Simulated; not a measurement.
# Residual resistivity of an alloy: Ru(0001) with 2 layers of random Ru-Nb, 2x2

Wanted: resistance against the alloy's length, first Ru(0001) with 2 layers of random Ru-Nb, 2x2.

Main program and level: unnamed code; plane-wave DFT, PBE, PAW files; ballistic transport by layer matching (Landauer), zero bias; PAW set soft_1.

### Step 1. The starting structure

The cell holds 48 atoms: 42 Ru and 6 Nb. Cell: a = 5.412 Å, b = 5.412 Å, c = 25.691 Å, α = 90.0°, β = 90.0°, γ = 120.0°. It derives from Ru. Regions: lead, 40 atoms (40 Ru); scattering region, 8 atoms (6 Nb and 2 Ru). The structure is stacked along c, and the current runs across the ab planes.

### Step 2. With 2 alloy layers

In 2 layers a share of 0.75 of the sites is given to Nb at random. The layers about the cell's end stay perfect and serve as the lead. Energies from -0.05 to 0.05 eV in steps of 0.05 eV are too few for the program's thermal sum, so it prints no conductance; for a metal the transmission near the Fermi level serves, at a fraction of the cost.

input.yaml

```yaml
crystal:
  lattice:
    - [5.4116, 0.0, 0.0]
    - [-2.7058, 4.6865830751, 0.0]
    - [0.0, 0.0, 25.6914]
  atoms:
    - { symbol: Ru, position: [0.1666666667, 0.3333333333, 0.0416666667] }
    - { symbol: Ru, position: [0.1666666667, 0.8333333333, 0.0416666667] }
    - { symbol: Ru, position: [0.6666666667, 0.3333333333, 0.0416666667] }
    - { symbol: Ru, position: [0.6666666667, 0.8333333333, 0.0416666667] }
    - { symbol: Ru, position: [0.3333333333, 0.1666666667, 0.125] }
    - { symbol: Ru, position: [0.3333333333, 0.6666666667, 0.125] }
    - { symbol: Ru, position: [0.8333333333, 0.1666666667, 0.125] }
    - { symbol: Ru, position: [0.8333333333, 0.6666666667, 0.125] }
    - { symbol: Ru, position: [0.1666666667, 0.3333333333, 0.2083333333] }
    - { symbol: Ru, position: [0.1666666667, 0.8333333333, 0.2083333333] }
    - { symbol: Ru, position: [0.6666666667, 0.3333333333, 0.2083333333] }
    - { symbol: Ru, position: [0.6666666667, 0.8333333333, 0.2083333333] }
    - { symbol: Ru, position: [0.3333333333, 0.1666666667, 0.2916666667] }
    - { symbol: Ru, position: [0.3333333333, 0.6666666667, 0.2916666667] }
    - { symbol: Ru, position: [0.8333333333, 0.1666666667, 0.2916666667] }
    - { symbol: Ru, position: [0.8333333333, 0.6666666667, 0.2916666667] }
    - { symbol: Ru, position: [0.1666666667, 0.3333333333, 0.375] }
    - { symbol: Ru, position: [0.1666666667, 0.8333333333, 0.375] }
    - { symbol: Ru, position: [0.6666666667, 0.3333333333, 0.375] }
    - { symbol: Ru, position: [0.6666666667, 0.8333333333, 0.375] }
    - { symbol: Nb, position: [0.3333333333, 0.1666666667, 0.4583333333] }
    - { symbol: Ru, position: [0.3333333333, 0.6666666667, 0.4583333333] }
    - { symbol: Nb, position: [0.8333333333, 0.1666666667, 0.4583333333] }
    - { symbol: Nb, position: [0.8333333333, 0.6666666667, 0.4583333333] }
    - { symbol: Ru, position: [0.1666666667, 0.3333333333, 0.5416666667] }
    - { symbol: Nb, position: [0.1666666667, 0.8333333333, 0.5416666667] }
    - { symbol: Nb, position: [0.6666666667, 0.3333333333, 0.5416666667] }
    - { symbol: Nb, position: [0.6666666667, 0.8333333333, 0.5416666667] }
    - { symbol: Ru, position: [0.3333333333, 0.1666666667, 0.625] }
    - { symbol: Ru, position: [0.3333333333, 0.6666666667, 0.625] }
    - { symbol: Ru, position: [0.8333333333, 0.1666666667, 0.625] }
    - { symbol: Ru, position: [0.8333333333, 0.6666666667, 0.625] }
    - { symbol: Ru, position: [0.1666666667, 0.3333333333, 0.7083333333] }
    - { symbol: Ru, position: [0.1666666667, 0.8333333333, 0.7083333333] }
    - { symbol: Ru, position: [0.6666666667, 0.3333333333, 0.7083333333] }
    - { symbol: Ru, position: [0.6666666667, 0.8333333333, 0.7083333333] }
    - { symbol: Ru, position: [0.3333333333, 0.1666666667, 0.7916666667] }
    - { symbol: Ru, position: [0.3333333333, 0.6666666667, 0.7916666667] }
    - { symbol: Ru, position: [0.8333333333, 0.1666666667, 0.7916666667] }
    - { symbol: Ru, position: [0.8333333333, 0.6666666667, 0.7916666667] }
    - { symbol: Ru, position: [0.1666666667, 0.3333333333, 0.875] }
    - { symbol: Ru, position: [0.1666666667, 0.8333333333, 0.875] }
    - { symbol: Ru, position: [0.6666666667, 0.3333333333, 0.875] }
    - { symbol: Ru, position: [0.6666666667, 0.8333333333, 0.875] }
    - { symbol: Ru, position: [0.3333333333, 0.1666666667, 0.9583333333] }
    - { symbol: Ru, position: [0.3333333333, 0.6666666667, 0.9583333333] }
    - { symbol: Ru, position: [0.8333333333, 0.1666666667, 0.9583333333] }
    - { symbol: Ru, position: [0.8333333333, 0.6666666667, 0.9583333333] }
kpoints:
  mp_grid: { grid: [5, 5, 1] }
hamiltonian:
  xc: pbe
  pseudopotentials: { kind: paw, paw: { folder: soft_1 } }
scf:
  occupations: { method: fermi_dirac, width: 0.1 }
output:
  transmission:
    leads: [[0, 8]]
    kmesh: [10, 10]
    e_range: [-0.05, 0.05]
    de: 0.05
  write_potential: true
  write_density: true
  volumetric_format: npy
```

Started as:

```console
dft run input.yaml --threads 8 --pin off --max-ram 15360MiB --backend cpu --events-out ev --progress --plain --runs-dir out
```

Numbers of over 12 decimals in the logs are rounded to 6 here.

The program printed:

```text
Engine: dft, x86_64-unknown-linux-gnu
Pseudopotentials: kind: paw
Pseudopotential: Ru, paw, valence charge 16, recommended cutoff 420 eV (normal), soft_1/Ru.paw
Pseudopotential: Nb, paw, valence charge 13, recommended cutoff 420 eV (normal), soft_1/Nb.paw
Functional definition: PBE
  parameter kappa = 0.804
  parameter beta = 0.066725
  exchange = pbe_x(kappa = kappa, mu = beta*pi^2/3)
  correlation = pbe_c(beta = beta)
Crystal: 48 atoms, lattice volume = 651.583 Å³
Basis set: ecut = 420 eV, 12691 PW (Γ)
Bands: 450, of which v1, the nominal top of the filled ones, is band 375 counted from 1 (374 counted from 0)
Symmetry: 4 space group operations
Space group: C2/m (ITA 12), of the structure as read, at distance tolerance 8.7e-5 Å
k-points: 9 of 25
Non-local potential: Ru, projectors of the file, l = 0: 3, l = 1: 2, l = 2: 2, l = 3: 1
Non-local potential: Nb, projectors of the file, l = 0: 3, l = 1: 2, l = 2: 2, l = 3: 1
PAW form: soft (Blöchl's): semilocal exchange-correlation on the pseudo side does not see the compensation charge
PAW one-centre angular grid: Ru, 590 points (default); XC on 64 Gauss nodes
PAW one-centre angular grid: Nb, 590 points (default); XC on 64 Gauss nodes
Initial density: superposition of atomic densities (chi_scale 0.1, normalization cell, long waves of neutral atoms (reshape's long-wave potential 13.62 eV rms, cloud 3.10 Å wide))
Initial wavefunctions: pseudopotential atomic-orbital guess
Functional: x = pbe(κ = 0.804, μ = 0.219515), c = pbe(β = 0.066725)
SCF iter   1: F=—  HF=-274332.906566 eV  |F-HF|=—  |Δ(HF+E_count)|=         —  Δρ=2.14e-1  dr2=4.82e3  ethr=3.10e-3  ⟨swp⟩=5.0  Hψ=13898  notcnv=0
preconditioner: auto → Kerker (q_TF=auto, 2.793 Å⁻¹)  [metal: Δε(μ)=0.001 eV  Ē_g=5.322 eV  σ=0.100 eV  W_gap=0.00  n_scr=268 (ndim 8)  ℏωp=27.8 eV  f_vac=0.000  D(μ)=39.07/eV (n_scr^D=380)]
SCF iter   2: F=—  HF=-274255.967492 eV  |F-HF|=—  |Δ(HF+E_count)|=    7.69e1  Δρ=1.16e-1  dr2=2.21e3  ethr=3.10e-3  ⟨swp⟩=2.9  Hψ=8165  notcnv=0  defer=27
SCF iter   3: F=—  HF=-274217.199617 eV  |F-HF|=—  |Δ(HF+E_count)|=    3.88e1  Δρ=2.90e-2  dr2=7.79e0  ethr=3.10e-3  ⟨swp⟩=3.0  Hψ=7338  notcnv=0  defer=9
SCF iter   4: F=—  HF=-274216.057042 eV  |F-HF|=—  |Δ(HF+E_count)|=    1.14e0  Δρ=9.06e-3  dr2=2.03e1  ethr=1.04e-3  ⟨swp⟩=2.0  Hψ=6840  notcnv=0  defer=49  recentre
SCF iter   5: F=—  HF=-274216.066622 eV  |F-HF|=—  |Δ(HF+E_count)|=   9.58e-3  Δρ=1.39e-2  dr2=2.18e0  ethr=1.04e-3  ⟨swp⟩=2.7  Hψ=5018  notcnv=0  defer=50
SCF iter   6: F=—  HF=-274215.800761 eV  |F-HF|=—  |Δ(HF+E_count)|=   2.66e-1  Δρ=3.80e-3  dr2=6.38e-1  ethr=2.90e-4  ⟨swp⟩=2.6  Hψ=5751  notcnv=0  defer=50
SCF iter   7: F=—  HF=-274215.780164 eV  |F-HF|=—  |Δ(HF+E_count)|=   2.06e-2  Δρ=6.21e-4  dr2=3.82e-2  ethr=8.51e-5  ⟨swp⟩=1.0  Hψ=4368  notcnv=0  defer=50
SCF iter   8: F=—  HF=-274215.779788 eV  |F-HF|=—  |Δ(HF+E_count)|=   3.76e-4  Δρ=2.05e-4  dr2=1.10e-2  ethr=5.09e-6  ⟨swp⟩=1.0  Hψ=3999  notcnv=0  defer=50
SCF iter   9: F=—  HF=-274215.779744 eV  |F-HF|=—  |Δ(HF+E_count)|=   4.40e-5  Δρ=4.83e-5  dr2=7.17e-4  ethr=1.47e-6  ⟨swp⟩=1.0  Hψ=3999  notcnv=0  defer=50
SCF iter  10: F=—  HF=-274215.779736 eV  |F-HF|=—  |Δ(HF+E_count)|=   7.82e-6  Δρ=1.23e-5  dr2=4.02e-5  ethr=9.56e-8  ⟨swp⟩=1.0  Hψ=3999  notcnv=0  defer=50
SCF iter  11: F=—  HF=-274215.780795 eV  |F-HF|=—  |Δ(HF+E_count)|=   1.06e-3  Δρ=1.37e-6  dr2=7.34e-8  ethr=1.33e-11  ⟨swp⟩=7.8  Hψ=14390  notcnv=0
SCF iter  12: F=-274215.780795 eV  HF=-274215.780795 eV  |F-HF|=2.74e-9  |Δ(HF+E_count)|=   2.79e-9  Δρ=4.42e-7  dr2=3.01e-9  ethr=9.78e-12  ⟨swp⟩=1.0  Hψ=8116  notcnv=0
SCF 1 converged in 12 iterations: F = -274215.780795 eV  dr2 = 3.01e-9
  greatest PAW one-centre occupation: 1.000 electrons in one spin orbital (limit 2), on the Ru atom at site 24 (counted from 0), in its partial waves of l = 0
transmission: 168 of 1488 steps passed
transmission: 312 of 1488 steps passed
[...]
transmission: 1488 of 1488 steps passed
SCF converged after 12 iterations
Free energy (F): -274215.780795 eV
Harris-Foulkes:  -274215.780795 eV  (|F-HF|=2.74e-9)
Internal energy: -274214.121431 eV  (E = F + TS)
E sigma→0 (E₀):  -274214.951113 eV
Entropy (-TS):   -1.659364 eV (-34.570 meV/atom)
Fermi energy:    23.522657 eV
--- Per-component energies (eV) ---
  E_band       = -2203.860224
  E_kinetic    = 21670.818655
  E_local      = -59999.898624  (includes V_loc(G=0)·N_el)
  E_nonlocal   = 17912.872696
  E_hartree    = 20615.786977
  E_xc         = -8169.961173
  E_vxc        = -10281.208035  (∫ρ·V_xc dr)
  E_paw        = -165568.225100  (= ΣΔE_a)
  E_vpaw       = -12738.042671  (= ΣTr[D̂ρ^β])
  E_aug_tail   = 0.026662  (compensation charges beyond the density's cutoff)
  E_ewald      = -100675.541524
  E_smearing   = -1.659364  (= −TS)
  E_closure    = 0.000000  (closes the sum)
  Σ components = -274215.780795   (vs F -274215.780795, Δ=0.00e0)
--- Band table (eV; the first three rows and the last of 9) ---
  k-point 0: bands = [... 371 lower, 24.2501, 24.2550, 24.2644, 24.2654, 24.2801, 24.3218, 24.4188, 24.4223, ... 71 higher]
  k-point 1: bands = [... 371 lower, 23.7248, 23.7559, 23.7964, 23.7977, 23.8440, 23.8588, 23.9623, 23.9742, ... 71 higher]
  k-point 2: bands = [... 371 lower, 23.2251, 23.2524, 23.2801, 23.3076, 23.3664, 23.4123, 23.4402, 23.4829, ... 71 higher]
  k-point 8: bands = [... 371 lower, 23.3114, 23.3983, 23.4367, 23.4560, 23.5050, 23.5316, 23.5346, 23.6205, ... 71 higher]
--- Transmission ---
  basis      : 223 plane waves across, 48 finite elements along
  points     : 31, standing for a mesh of 10 x 10
  energies   : 3 from -0.050000 to 0.050000 eV about the Fermi level, 0.050000 eV apart; the leads are filled to 0.000000 eV, and channels, transmission and decay are at 0.000000 eV
  crystal 0  : Ru8, at the sites [0, 8], period 4.2819 Å, over 21.41 Å; its Hamiltonian steps by up to 32.3 meV: too much for a lead, lay more layers or, if its atoms are ordered, name the step of that order
    offset         : up to 0.0000 Å between an atom of the period and one for which it stands
    channels       : 5.280000e0 a spin
    conductance    : none, the energies end too early or step too widely for 300 K: set another output.transmission.e_range or a lower de, or, where they end at an eighth of basis.ecutwfc, a higher one
  junction   : crystal 0 to crystal 0, 0.70 to 22.11 Å
    transmission   : 2.521554e0 a spin
    conductance    : none, the energies end too early or step too widely for 300 K: set another output.transmission.e_range or a lower de, or, where they end at an eighth of basis.ecutwfc, a higher one
```

Elapsed: 1.7 min, on 8 threads of INTEL XEON PLATINUM 8581C at 2.30GHz (Emerald Rapids), shared host; peak memory 9.8 GiB.

Reading the cycles: dr2 is the Hartree energy of the density residual (eV), the measure of convergence; HF is the Harris–Foulkes estimate of the energy, which meets the free energy F at convergence.

Numbers from this step:

| Item | Value |
| --- | --- |
| free energy | -274215.7808 eV |
| energy at zero smearing | -274214.9511 eV |
| Fermi energy | 23.52 eV |
| cell area | 25.36 Å² |
| transmission per spin nearest the Fermi level | 2.522 |
| open channels per spin nearest the Fermi level | 5.28 |
| step of the lead's potential | 32.3 meV |

Per spin. Transmission, zone mean against energy, zero at the Fermi level:

```csv
energy (eV),"transmission, zone mean"
-0.0500,2.53
0.0000,2.52
0.0500,2.62
```

Per spin. The open channels, zone mean, lead by energy, zero at the Fermi level:

```csv
energy (eV),"open channels, zone mean, lead"
-0.0500,5.16
0.0000,5.28
0.0500,6
```

Transmission over k1 and k2. At 0.0000 eV from the Fermi level.

Ten even steps from '_' (0.41) to '@' (6.96):
```
..----::::--..____..
..::--==----::..____
..::--==**++--::__..
..::--##@@@@**==--..
..----==@@@@@@==----
....--==**@@@@##--::
....__::--++**==--::
..____..::----==--::
....____..--::::----
....__....::....__..
```
Columns: k1 (b1) from -0.5 to 0.4; rows upwards: k2 (b2) from -0.5 to 0.4.

Open channels over k1 and k2. At 0.0000 eV from the Fermi level.

Ten even steps from '_' (2.0) to '@' (12.0):
```
::==------==::..__..
..------------..____
..----++##++----....
::----##@@@@##----::
====--++@@@@@@++--==
::::----##@@@@##----
......----++##++----
..____..------------
::..__..::==------==
==::....::==::....::
```
Columns: k1 (b1) from -0.5 to 0.4; rows upwards: k2 (b2) from -0.5 to 0.4.

Over the solved energies the transmission per spin lies between 2.52 and 2.62, out of 5.48 channels of the lead on average (up to 6). The log calls the step of a lead's potential too much.

### Step 3. With 6 alloy layers

In 6 layers a share of 0.75 of the sites is given to Nb at random. A fresh draw is used; the growth of the resistance with length is what counts.

System of this step: Ru(0001) with 6 layers of random Ru-Nb, 2x2. The cell holds 64 atoms: 46 Ru and 18 Nb. Cell: a = 5.412 Å, b = 5.412 Å, c = 34.255 Å, α = 90.0°, β = 90.0°, γ = 120.0°. It derives from Ru. Regions: lead, 40 atoms (40 Ru); scattering region, 24 atoms (6 Ru and 18 Nb). The structure is stacked along c, and the current runs across the ab planes.

input.yaml

```yaml
crystal:
  lattice:
    - [5.4116, 0.0, 0.0]
    - [-2.7058, 4.6865830751, 0.0]
    - [0.0, 0.0, 34.2552]
  atoms:
    - { symbol: Ru, position: [0.1666666667, 0.3333333333, 0.03125] }
    - { symbol: Ru, position: [0.1666666667, 0.8333333333, 0.03125] }
    - { symbol: Ru, position: [0.6666666667, 0.3333333333, 0.03125] }
    - { symbol: Ru, position: [0.6666666667, 0.8333333333, 0.03125] }
    - { symbol: Ru, position: [0.3333333333, 0.1666666667, 0.09375] }
    - { symbol: Ru, position: [0.3333333333, 0.6666666667, 0.09375] }
    - { symbol: Ru, position: [0.8333333333, 0.1666666667, 0.09375] }
    - { symbol: Ru, position: [0.8333333333, 0.6666666667, 0.09375] }
    - { symbol: Ru, position: [0.1666666667, 0.3333333333, 0.15625] }
    - { symbol: Ru, position: [0.1666666667, 0.8333333333, 0.15625] }
    - { symbol: Ru, position: [0.6666666667, 0.3333333333, 0.15625] }
    - { symbol: Ru, position: [0.6666666667, 0.8333333333, 0.15625] }
    - { symbol: Ru, position: [0.3333333333, 0.1666666667, 0.21875] }
    - { symbol: Ru, position: [0.3333333333, 0.6666666667, 0.21875] }
    - { symbol: Ru, position: [0.8333333333, 0.1666666667, 0.21875] }
    - { symbol: Ru, position: [0.8333333333, 0.6666666667, 0.21875] }
    - { symbol: Ru, position: [0.1666666667, 0.3333333333, 0.28125] }
    - { symbol: Ru, position: [0.1666666667, 0.8333333333, 0.28125] }
    - { symbol: Ru, position: [0.6666666667, 0.3333333333, 0.28125] }
    - { symbol: Ru, position: [0.6666666667, 0.8333333333, 0.28125] }
    - { symbol: Ru, position: [0.3333333333, 0.1666666667, 0.34375] }
    - { symbol: Nb, position: [0.3333333333, 0.6666666667, 0.34375] }
    - { symbol: Nb, position: [0.8333333333, 0.1666666667, 0.34375] }
    - { symbol: Ru, position: [0.8333333333, 0.6666666667, 0.34375] }
    - { symbol: Nb, position: [0.1666666667, 0.3333333333, 0.40625] }
    - { symbol: Ru, position: [0.1666666667, 0.8333333333, 0.40625] }
    - { symbol: Nb, position: [0.6666666667, 0.3333333333, 0.40625] }
    - { symbol: Nb, position: [0.6666666667, 0.8333333333, 0.40625] }
    - { symbol: Nb, position: [0.3333333333, 0.1666666667, 0.46875] }
    - { symbol: Nb, position: [0.3333333333, 0.6666666667, 0.46875] }
    - { symbol: Ru, position: [0.8333333333, 0.1666666667, 0.46875] }
    - { symbol: Nb, position: [0.8333333333, 0.6666666667, 0.46875] }
    - { symbol: Nb, position: [0.1666666667, 0.3333333333, 0.53125] }
    - { symbol: Nb, position: [0.1666666667, 0.8333333333, 0.53125] }
    - { symbol: Nb, position: [0.6666666667, 0.3333333333, 0.53125] }
    - { symbol: Nb, position: [0.6666666667, 0.8333333333, 0.53125] }
    - { symbol: Nb, position: [0.3333333333, 0.1666666667, 0.59375] }
    - { symbol: Ru, position: [0.3333333333, 0.6666666667, 0.59375] }
    - { symbol: Nb, position: [0.8333333333, 0.1666666667, 0.59375] }
    - { symbol: Ru, position: [0.8333333333, 0.6666666667, 0.59375] }
    - { symbol: Nb, position: [0.1666666667, 0.3333333333, 0.65625] }
    - { symbol: Nb, position: [0.1666666667, 0.8333333333, 0.65625] }
    - { symbol: Nb, position: [0.6666666667, 0.3333333333, 0.65625] }
    - { symbol: Nb, position: [0.6666666667, 0.8333333333, 0.65625] }
    - { symbol: Ru, position: [0.3333333333, 0.1666666667, 0.71875] }
    - { symbol: Ru, position: [0.3333333333, 0.6666666667, 0.71875] }
    - { symbol: Ru, position: [0.8333333333, 0.1666666667, 0.71875] }
    - { symbol: Ru, position: [0.8333333333, 0.6666666667, 0.71875] }
    - { symbol: Ru, position: [0.1666666667, 0.3333333333, 0.78125] }
    - { symbol: Ru, position: [0.1666666667, 0.8333333333, 0.78125] }
    - { symbol: Ru, position: [0.6666666667, 0.3333333333, 0.78125] }
    - { symbol: Ru, position: [0.6666666667, 0.8333333333, 0.78125] }
    - { symbol: Ru, position: [0.3333333333, 0.1666666667, 0.84375] }
    - { symbol: Ru, position: [0.3333333333, 0.6666666667, 0.84375] }
    - { symbol: Ru, position: [0.8333333333, 0.1666666667, 0.84375] }
    - { symbol: Ru, position: [0.8333333333, 0.6666666667, 0.84375] }
    - { symbol: Ru, position: [0.1666666667, 0.3333333333, 0.90625] }
    - { symbol: Ru, position: [0.1666666667, 0.8333333333, 0.90625] }
    - { symbol: Ru, position: [0.6666666667, 0.3333333333, 0.90625] }
    - { symbol: Ru, position: [0.6666666667, 0.8333333333, 0.90625] }
    - { symbol: Ru, position: [0.3333333333, 0.1666666667, 0.96875] }
    - { symbol: Ru, position: [0.3333333333, 0.6666666667, 0.96875] }
    - { symbol: Ru, position: [0.8333333333, 0.1666666667, 0.96875] }
    - { symbol: Ru, position: [0.8333333333, 0.6666666667, 0.96875] }
kpoints:
  mp_grid: { grid: [5, 5, 1] }
hamiltonian:
  xc: pbe
  pseudopotentials: { kind: paw, paw: { folder: soft_1 } }
scf:
  occupations: { method: fermi_dirac, width: 0.1 }
output:
  transmission:
    leads: [[0, 8]]
    kmesh: [10, 10]
    e_range: [-0.05, 0.05]
    de: 0.05
  write_potential: true
  write_density: true
  volumetric_format: npy
```

The program printed:

```text
[...]
Crystal: 64 atoms, lattice volume = 868.777 Å³
Basis set: ecut = 420 eV, 16909 PW (Γ)
Bands: 582, of which v1, the nominal top of the filled ones, is band 485 counted from 1 (484 counted from 0)
Symmetry: 1 space group operations
[...]
k-points: 13 of 25 (time reversal used)
[...]
SCF iter   1: F=—  HF=-352523.271269 eV  |F-HF|=—  |Δ(HF+E_count)|=         —  Δρ=2.44e-1  dr2=2.43e4  ethr=3.10e-3  ⟨swp⟩=5.2  Hψ=25473  notcnv=0
[...]
SCF iter  12: F=-352344.854342 eV  HF=-352344.854342 eV  |F-HF|=3.43e-9  |Δ(HF+E_count)|=  9.31e-10  Δρ=2.17e-7  dr2=3.59e-9  ethr=1.89e-12  ⟨swp⟩=1.0  Hψ=19277  notcnv=0
SCF 1 converged in 12 iterations: F = -352344.854342 eV  dr2 = 3.59e-9
[...]
transmission: 324 of 3224 steps passed
transmission: 648 of 3224 steps passed
[...]
transmission: 3224 of 3224 steps passed
SCF converged after 12 iterations
Free energy (F): -352344.854342 eV
[...]
Internal energy: -352342.726836 eV  (E = F + TS)
E sigma→0 (E₀):  -352343.790589 eV
Entropy (-TS):   -2.127506 eV (-33.242 meV/atom)
Fermi energy:    23.745955 eV
[...]
--- Band table (eV; the first three rows and the last of 13) ---
  k-point 0: bands = [... 481 lower, 24.4255, 24.4375, 24.4606, 24.4681, 24.4994, 24.5715, 24.6795, 24.6994, ... 93 higher]
  k-point 1: bands = [... 481 lower, 24.0155, 24.0405, 24.0499, 24.1153, 24.1397, 24.1661, 24.1987, 24.2694, ... 93 higher]
  k-point 2: bands = [... 481 lower, 23.4829, 23.5106, 23.5253, 23.5536, 23.5904, 23.6321, 23.6553, 23.6825, ... 93 higher]
  k-point 12: bands = [... 481 lower, 23.6261, 23.6488, 23.6642, 23.6835, 23.7077, 23.7673, 23.7929, 23.8014, ... 93 higher]
--- Transmission ---
  basis      : 223 plane waves across, 62 finite elements along
  points     : 52, standing for a mesh of 10 x 10
[...]
channels       : 5.280000e0 a spin
[...]
junction   : crystal 0 to crystal 0, 0.70 to 30.67 Å
    transmission   : 1.740534e0 a spin
[...]
```

It took 4.1 min on 8 threads; peak memory 8.8 GiB.

Numbers from this step:

- free energy: -352344.8543 eV
- energy at zero smearing: -352343.7906 eV
- Fermi energy: 23.75 eV
- transmission per spin nearest the Fermi level: 1.741
- step of the lead's potential: 29.3 meV

Per spin. The transmission, zone mean by energy, zero at the Fermi level:

```csv
energy (eV),"transmission, zone mean"
-0.0500,1.80
0.0000,1.74
0.0500,1.81
```

Over the solved energies the transmission per spin lies between 1.74 and 1.81, out of 5.46 channels of the lead on average (up to 5.94). The log calls the step of a lead's potential too much.

(Continued in part 2 of 2.)

[Logs are printed without paths, hosts, clocks, repeated set-up lines and the standing remarks that a program may print on its own settings, such as how far it seeks lower states.]

[Hosts, paths, dates, database ids (printed as entryN), source tags and the programs' standing remarks are cut or masked in the printed files.]
